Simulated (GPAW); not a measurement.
**A 8-layer slab of Al(100): work function by functional and basis**

Aim: the work function of both faces of a 8-layer slab of Al(100), and its spread over functionals and bases.

Calculated with GPAW 26.7.0; GPAW, PAW setups; slab in vacuum, relaxation, in the first sound run; inputs show where later runs differ.

### Step 1. Set-up

The cell holds 8 atoms: 8 Al. Cell: a = 2.864 Å, b = 2.864 Å, c = 32.175 Å, α = 90.0°, β = 90.0°, γ = 90.0°. Vacuum lies along c.

### Step 2. Relaxation

The atoms are relaxed first, since the surface dipole, and with it the work function, follows the positions of the outer layers. The lowest 4 atoms are held at bulk positions and keep their forces.

run.py reads:

```python
import json
import numpy as np
from ase import Atoms
from ase.constraints import FixAtoms
from ase.optimize import BFGS
from gpaw import GPAW, PW

slab = Atoms(
    ['Al', 'Al', 'Al', 'Al', 'Al', 'Al', 'Al', 'Al'],
    positions=[
        [1.43189, 1.43189, 9.00000],
        [0.00000, 0.00000, 11.02500],
        [1.43189, 1.43189, 13.05000],
        [0.00000, 0.00000, 15.07500],
        [1.43189, 1.43189, 17.10000],
        [0.00000, 0.00000, 19.12500],
        [1.43189, 1.43189, 21.15000],
        [0.00000, 0.00000, 23.17500]],
    cell=[[2.86378, 0.0, 0.0], [0.0, 2.86378, 0.0], [0.0, 0.0, 32.175]],
    pbc=[True, True, False])

slab.calc = GPAW(mode=PW(400), xc='PBE', kpts={'size': (11, 11, 1), 'gamma': True},
                 occupations={'name': 'fermi-dirac', 'width': 0.1}, nbands='200%',
                 convergence={'density': 1e-05}, maxiter=200,
                 poissonsolver={'dipolelayer': 'xy'},
                 symmetry={'tolerance': 1e-3, 'extra_ids': [1, 1, 1, 1, 0, 0, 0, 0]}, txt='slab.txt')
result = {}
slab.set_constraint(FixAtoms([0, 1, 2, 3]))
path = []
opt = BFGS(slab, maxstep=0.2)
opt.attach(lambda: path.append((slab.get_potential_energy(), slab.positions.tolist(), slab.get_forces().tolist())))
result['relaxed'] = bool(opt.run(fmax=0.03, steps=40))
result['path'] = path
energy = slab.get_potential_energy()
fermi = slab.calc.get_fermi_level()
v = slab.calc.get_electrostatic_potential().mean((0, 1)) - fermi
n = slab.calc.get_pseudo_density().mean((0, 1))
L = slab.cell[2, 2]
z = np.arange(len(v)) * L / len(v)
low, high = slab.positions[:, 2].min(), slab.positions[:, 2].max()
below, above = np.interp([low - 6.8, high + 6.8], z, v)
slopes = [np.interp(x, z, np.gradient(v, z)) for x in (low - 6.8, high + 6.8)]
eps = np.array([[slab.calc.get_eigenvalues(k, s) for k in range(len(slab.calc.get_ibz_k_points()))]
                for s in range(slab.calc.get_number_of_spins())]) - fermi
top, bottom = eps[eps < 0].max(), eps[eps > 0].min()
dipole = slab.get_dipole_moment()[2]
print(f'energy {energy:.4f} eV, Fermi level {fermi:.4f} eV, dipole {dipole:.5f} e A')
print(f'potential 6.8 A off the faces, from the Fermi level: lower {below:.4f} eV, upper {above:.4f} eV')
print(f'slope of the potential there: lower {slopes[0]:.5f}, upper {slopes[1]:.5f} eV/A')
print(f'nearest levels on the mesh: {top:.4f} and {bottom:.4f} eV')
print('magnetic moment', round(slab.get_magnetic_moment(), 3))
result.update(energy=energy, fermi=fermi, dipole=dipole, below=below, above=above, slopes=slopes, edges=[top, bottom],
              z=z.tolist(), v=v.tolist(), n=n.tolist(), positions=slab.positions.tolist(),
              forces=slab.get_forces(apply_constraint=False).tolist(), moments=slab.get_magnetic_moments().tolist())
json.dump(result, open('result.json', 'w'))
```

Command:

```
$ OMP_NUM_THREADS=1 OPENBLAS_NUM_THREADS=1 python run.py
```

Output:

```text
Step          Energy          fmax
BFGS:    0      -29.007837        0.165976
BFGS:    1      -29.008243        0.152549
BFGS:    2      -29.010293        0.058992
BFGS:    3      -29.010345        0.057095
BFGS:    4      -29.010796        0.027400
energy -28.9586 eV, Fermi level 1.5392 eV, dipole 0.00023 e A
potential 6.8 A off the faces, from the Fermi level: lower 4.2167 eV, upper 4.2089 eV
slope of the potential there: lower -0.00004, upper 0.00004 eV/A
nearest levels on the mesh: -0.0084 and 0.0106 eV
magnetic moment 0.0
```

Elapsed: 1.7 min, on 1 thread of Intel Xeon 6975P-C (Granite Rapids), shared host; peak memory 0.23 GiB.

Relaxation path:

```
step  energy less that of the first step (eV)  largest force (eV/Å)
   1                                   0.0000                0.1660
   2                                  -0.0005                0.1525
   3                                  -0.0033                0.0590
   4                                  -0.0033                0.0571
   5                                  -0.0040                0.0274
```

The atoms that moved most (Å):

```
atom     dx     dy      dz  length
 Al5  0.000  0.000  -0.037   0.037
 Al6  0.000  0.000  -0.009   0.009
 Al7  0.000  0.000  -0.005   0.005
```

Final coordinates:

```cif
data_structure
_symmetry_space_group_name_H-M 'P 1'
_symmetry_Int_Tables_number 1
_cell_length_a 2.8638
_cell_length_b 2.8638
_cell_length_c 32.1750
_cell_angle_alpha 90.000
_cell_angle_beta 90.000
_cell_angle_gamma 90.000
_cell_volume 263.88
loop_
_atom_site_label
_atom_site_type_symbol
_atom_site_fract_x
_atom_site_fract_y
_atom_site_fract_z
_atom_site_occupancy
Al1 Al 0.50000 0.50000 0.27972 1
Al2 Al 0.00000 0.00000 0.34266 1
Al3 Al 0.50000 0.50000 0.40559 1
Al4 Al 0.00000 0.00000 0.46853 1
Al5 Al 0.50000 0.50000 0.53032 1
Al6 Al 0.00000 0.00000 0.59412 1
Al7 Al 0.50000 0.50000 0.65719 1
Al8 Al 0.00000 0.00000 0.72037 1
```

This step gave:

```
dipole along the normal                    : 2.28e-4 e·Å
levels nearest the Fermi level on the mesh : -0.008372, 0.01060 eV from the Fermi level
upper work function                        : 4.209 eV
lower work function                        : 4.217 eV
```

The electrostatic potential energy of an electron (without an applied field's), less the Fermi level, planar mean oscillates, so the rows of the table below give means over windows of 2.04 Å about each position, cut where the curve ends. Its maxima inside the range that stand out by 2 % of the span (Å: eV): 10.0: -2.05, 12.0: -2.02, 14.0: -2.05, 16.1: -2.24, 18.1: -1.87, 20.2: -2.00, 22.2: -2.00. Its minima: 9.0: -13.3, 11.0: -13.5, 13.1: -13.5, 15.1: -13.4, 17.1: -13.5, 19.1: -13.5, 21.1: -13.5, 23.2: -13.3.

Table of electrostatic potential energy of an electron (without an applied field's), less the Fermi level, planar mean by z; means over each step:

```
z (Å)  electrostatic potential energy of an electron (without an applied field's), less the Fermi level, planar mean (eV)
 1.02                                                                                                                4.22
 3.06                                                                                                                4.22
 5.10                                                                                                                4.21
 7.14                                                                                                                3.12
 9.18                                                                                                               -6.84
11.22                                                                                                               -7.09
13.26                                                                                                               -7.12
15.30                                                                                                               -7.19
17.34                                                                                                               -7.08
19.38                                                                                                               -7.09
21.42                                                                                                               -7.08
23.46                                                                                                               -6.07
25.50                                                                                                                3.85
27.54                                                                                                                4.21
29.58                                                                                                                4.21
31.62                                                                                                                4.21
```

The pseudo valence density, planar mean oscillates, so the rows of the table below give means over windows of 2 Å about each position, cut where the curve ends. Its maxima inside the range that stand out by 2 % of the span (Å: e/Å³): 8.6: 0.162, 10.3: 0.199, 12.4: 0.201, 14.4: 0.200, 16.3: 0.206, 17.8: 0.196, 19.7: 0.201, 21.9: 0.198, 23.6: 0.162. Its minima: 9.0: 0.128, 10.9: 0.136, 13.1: 0.130, 15.0: 0.132, 17.2: 0.134, 19.1: 0.129, 21.2: 0.136, 23.2: 0.128.

Table of pseudo valence density, planar mean by z; means over each step:

z (Å), pseudo valence density, planar mean (e/Å³) and a bar:
```
        4      0.000 
        6      0.002 
        8      0.090 ###############
       10      0.181 #############################
       12      0.181 ##############################
       14      0.181 ##############################
       16      0.184 ##############################
       18      0.179 #############################
       20      0.181 ##############################
       22      0.180 #############################
       24      0.101 ################
       26      0.004 #
       28      0.000
```

The relaxation lowered the energy of the cell by 0.00396 eV (energies extrapolated to zero smearing; the optimiser's log prints free energies). The largest force left on a free atom is 0.027 eV/Å.

### Step 3. Plane waves, PBE

The work function is the vacuum plateau of the electrostatic potential less the Fermi level; a dipole layer lets the two faces have plateaus of their own.

This step: GPAW, PAW setups; slab in vacuum (GPAW 26.7.0).

run.py: that of step 2 with these lines changed.

```diff
@@ -3,4 +3,2 @@
 from ase import Atoms
-from ase.constraints import FixAtoms
-from ase.optimize import BFGS
 from gpaw import GPAW, PW
@@ -14,6 +12,6 @@
         [0.00000, 0.00000, 15.07500],
-        [1.43189, 1.43189, 17.10000],
-        [0.00000, 0.00000, 19.12500],
-        [1.43189, 1.43189, 21.15000],
-        [0.00000, 0.00000, 23.17500]],
+        [1.43189, 1.43189, 17.06306],
+        [-0.00000, 0.00000, 19.11583],
+        [1.43189, 1.43189, 21.14500],
+        [-0.00000, -0.00000, 23.17781]],
     cell=[[2.86378, 0.0, 0.0], [0.0, 2.86378, 0.0], [0.0, 0.0, 32.175]],
@@ -25,10 +23,4 @@
                  poissonsolver={'dipolelayer': 'xy'},
-                 symmetry={'tolerance': 1e-3, 'extra_ids': [1, 1, 1, 1, 0, 0, 0, 0]}, txt='slab.txt')
+                 symmetry={'tolerance': 1e-3}, txt='slab.txt')
 result = {}
-slab.set_constraint(FixAtoms([0, 1, 2, 3]))
-path = []
-opt = BFGS(slab, maxstep=0.2)
-opt.attach(lambda: path.append((slab.get_potential_energy(), slab.positions.tolist(), slab.get_forces().tolist())))
-result['relaxed'] = bool(opt.run(fmax=0.03, steps=40))
-result['path'] = path
 energy = slab.get_potential_energy()
```

Output:

```text
energy -28.9586 eV, Fermi level 1.5392 eV, dipole 0.00028 e A
potential 6.8 A off the faces, from the Fermi level: lower 4.2166 eV, upper 4.2090 eV
slope of the potential there: lower -0.00005, upper 0.00003 eV/A
nearest levels on the mesh: -0.0084 and 0.0106 eV
magnetic moment 0.0
```

The job ended after 74 s (1 thread; peak memory 0.23 GiB).

This step gave:

```yaml
dipole_along_the_normal: 2.81e-4 e·Å
levels_nearest_the_fermi_level_on_the_mesh: -0.008378, 0.01061 eV from the Fermi level
```

The electrostatic potential energy of an electron (without an applied field's), less the Fermi level, planar mean oscillates, so the rows of the table below give means over windows of 2.04 Å about each position, cut where the curve ends. Its maxima inside the range that stand out by 2 % of the span (Å: eV): 10.0: -2.05, 12.0: -2.02, 14.0: -2.05, 16.1: -2.24, 18.1: -1.87, 20.2: -2.00, 22.2: -2.00. Its minima: 9.0: -13.3, 11.0: -13.5, 13.1: -13.5, 15.1: -13.4, 17.1: -13.5, 19.1: -13.5, 21.1: -13.5, 23.2: -13.3.

Table of electrostatic potential energy of an electron (without an applied field's), less the Fermi level, planar mean by z; means over each step:

(Unchanged from step 2.)

The pseudo valence density, planar mean oscillates, so the rows of the table below give means over windows of 1 Å about each position, cut where the curve ends. Its maxima inside the range that stand out by 2 % of the span (Å: e/Å³): 8.6: 0.162, 10.3: 0.199, 12.4: 0.201, 14.4: 0.200, 16.3: 0.206, 17.8: 0.196, 19.7: 0.201, 21.9: 0.198, 23.6: 0.162. Its minima: 9.0: 0.128, 10.9: 0.136, 13.1: 0.130, 15.0: 0.132, 17.2: 0.134, 19.1: 0.129, 21.2: 0.136, 23.2: 0.128.

The pseudo valence density, planar mean by z; means over each step:

```
z (Å)  pseudo valence density, planar mean (e/Å³)
    4                                      6.2e-6
    5                                      9.1e-5
    6                                     0.00122
    7                                      0.0143
    8                                      0.0954
    9                                       0.155
   10                                       0.197
   11                                       0.164
   12                                       0.198
   13                                       0.163
   14                                       0.198
   15                                       0.164
   16                                       0.204
   17                                       0.163
   18                                       0.194
   19                                       0.162
   20                                       0.197
   21                                       0.164
   22                                       0.194
   23                                       0.162
   24                                       0.115
   25                                      0.0217
   26                                     0.00189
   27                                      1.4e-4
   28                                      1.0e-5
```

Force by atom:

```
atom  x (eV/Å)  y (eV/Å)  z (eV/Å)    size
 Al1    0.0000    0.0000   -0.0132  0.0132
 Al2    0.0000    0.0000    0.0278  0.0278
 Al3    0.0000    0.0000   -0.0441  0.0441
 Al4    0.0000    0.0000    0.0655  0.0655
 Al5    0.0000    0.0000    0.0089  0.0089
 Al6    0.0000    0.0000   -0.0096  0.0096
 Al7    0.0000    0.0000   -0.0274  0.0274
 Al8    0.0000    0.0000   -0.0071  0.0071
```

The potential is flat to 5.4e-5 eV/Å where it is read, so the vacuum is wide enough.

### Step 4. Self-consistent run: xc = "LDA"

The same geometry under LDA, to see how far the functional moves the levels against the vacuum.

run.py: that of step 3 with these lines changed.

```diff
@@ -19,3 +19,3 @@
 
-slab.calc = GPAW(mode=PW(400), xc='PBE', kpts={'size': (11, 11, 1), 'gamma': True},
+slab.calc = GPAW(mode=PW(400), xc='LDA', kpts={'size': (11, 11, 1), 'gamma': True},
                  occupations={'name': 'fermi-dirac', 'width': 0.1}, nbands='200%',
```

Output:

```text
energy -32.2558 eV, Fermi level 1.3699 eV, dipole 0.00029 e A
potential 6.8 A off the faces, from the Fermi level: lower 4.3619 eV, upper 4.3540 eV
slope of the potential there: lower -0.00004, upper 0.00004 eV/A
nearest levels on the mesh: -0.0036 and 0.0204 eV
magnetic moment 0.0
```

Wall time 62 s (1 thread); peak memory 0.23 GiB.

This step gave:

```
dipole along the normal                    : 2.91e-4 e·Å
levels nearest the Fermi level on the mesh : -0.003590, 0.02035 eV from the Fermi level
upper work function                        : 4.354 eV
lower work function                        : 4.362 eV
```

The electrostatic potential energy of an electron (without an applied field's), less the Fermi level, planar mean oscillates, so the rows of the table below give means over windows of 2.04 Å about each position, cut where the curve ends. Its maxima inside the range that stand out by 2 % of the span (Å: eV): 10.0: -1.86, 12.0: -1.84, 14.0: -1.87, 16.1: -2.05, 18.1: -1.69, 20.2: -1.82, 22.2: -1.81. Its minima: 9.0: -13.1, 11.0: -13.3, 13.1: -13.3, 15.1: -13.2, 17.1: -13.3, 19.1: -13.3, 21.1: -13.3, 23.2: -13.1.

The electrostatic potential energy of an electron (without an applied field's), less the Fermi level, planar mean by z; means over each step:

z (Å), electrostatic potential energy of an electron (without an applied field's), less the Fermi level, planar mean (eV) and a bar from the least value:
```
     1.02        4.4 ##############################
     3.06        4.4 ##############################
     5.10        4.4 ##############################
     7.14        3.3 ###########################
     9.18       -6.7 #
    11.22       -6.9 
    13.26       -6.9 
    15.30       -7.0 
    17.34       -6.9 
    19.38       -6.9 
    21.42       -6.9 
    23.46       -5.9 ###
    25.50        4.0 #############################
    27.54        4.4 ##############################
    29.58        4.4 ##############################
    31.62        4.4 ##############################
```

The pseudo valence density, planar mean oscillates, so the rows of the table below give means over windows of 1.93 Å about each position, cut where the curve ends. Its maxima inside the range that stand out by 2 % of the span (Å: e/Å³): 8.6: 0.164, 10.5: 0.199, 12.4: 0.201, 14.4: 0.200, 16.3: 0.206, 18.4: 0.196, 19.7: 0.201, 21.7: 0.198, 23.6: 0.164. Its minima: 9.0: 0.128, 10.9: 0.136, 13.1: 0.129, 15.0: 0.131, 17.2: 0.134, 19.1: 0.128, 21.2: 0.136, 23.2: 0.128.

The pseudo valence density, planar mean by z; means over each step:

```
z (Å)  pseudo valence density, planar mean (e/Å³)
 2.90                                      5.9e-7
 4.83                                      1.0e-4
 6.76                                      0.0132
 8.69                                       0.140
10.62                                       0.179
12.55                                       0.180
14.48                                       0.180
16.41                                       0.184
18.34                                       0.179
20.27                                       0.182
22.20                                       0.182
24.13                                      0.0936
26.06                                     0.00300
27.99                                      1.9e-5
```

Force by atom:

```
atom  x (eV/Å)  y (eV/Å)  z (eV/Å)   size
 Al1     0.000     0.000     0.150  0.150
 Al2     0.000     0.000     0.030  0.030
 Al3     0.000     0.000    -0.045  0.045
 Al4     0.000     0.000     0.076  0.076
 Al5     0.000     0.000    -0.009  0.009
 Al6     0.000     0.000    -0.003  0.003
 Al7     0.000     0.000    -0.031  0.031
 Al8     0.000     0.000    -0.169  0.169
```

The upper face's work function is 4.354 eV, against 4.209 eV in the first plane-wave PBE run at this geometry.

### Step 5. OptPBE vdW: xc = "optPBE-vdW"

The same geometry under optPBE-vdW, to see how far the functional moves the levels against the vacuum (the van der Waals functionals take revPBE setups).

run.py: that of step 4 with these lines changed.

```diff
@@ -19,3 +19,3 @@
 
-slab.calc = GPAW(mode=PW(400), xc='LDA', kpts={'size': (11, 11, 1), 'gamma': True},
+slab.calc = GPAW(mode=PW(400), xc='optPBE-vdW', kpts={'size': (11, 11, 1), 'gamma': True},
                  occupations={'name': 'fermi-dirac', 'width': 0.1}, nbands='200%',
```

Output:

```text
energy -69.1948 eV, Fermi level 1.4988 eV, dipole 0.00031 e A
potential 6.8 A off the faces, from the Fermi level: lower 4.3432 eV, upper 4.3349 eV
slope of the potential there: lower -0.00004, upper 0.00005 eV/A
nearest levels on the mesh: -0.0054 and 0.0351 eV
magnetic moment 0.0
```

Elapsed: 92 s, on 1 thread; peak memory 0.39 GiB.

Numbers from this step:

* dipole along the normal: 3.14e-4 e·Å
* levels nearest the Fermi level on the mesh: -0.005380, 0.03509 eV from the Fermi level
* upper work function: 4.335 eV
* lower work function: 4.343 eV

The upper face's work function is 4.335 eV, against 4.209 eV in the first plane-wave PBE run at this geometry.

(Part 1 of 2 ends here.)

[Logs are printed without paths, hosts, clocks, repeated set-up lines and the standing remarks that a program may print on its own settings, such as how far it seeks lower states.]

[Hosts, paths, dates, database ids (printed as entryN), source tags and the programs' standing remarks are cut or masked in the printed files.]
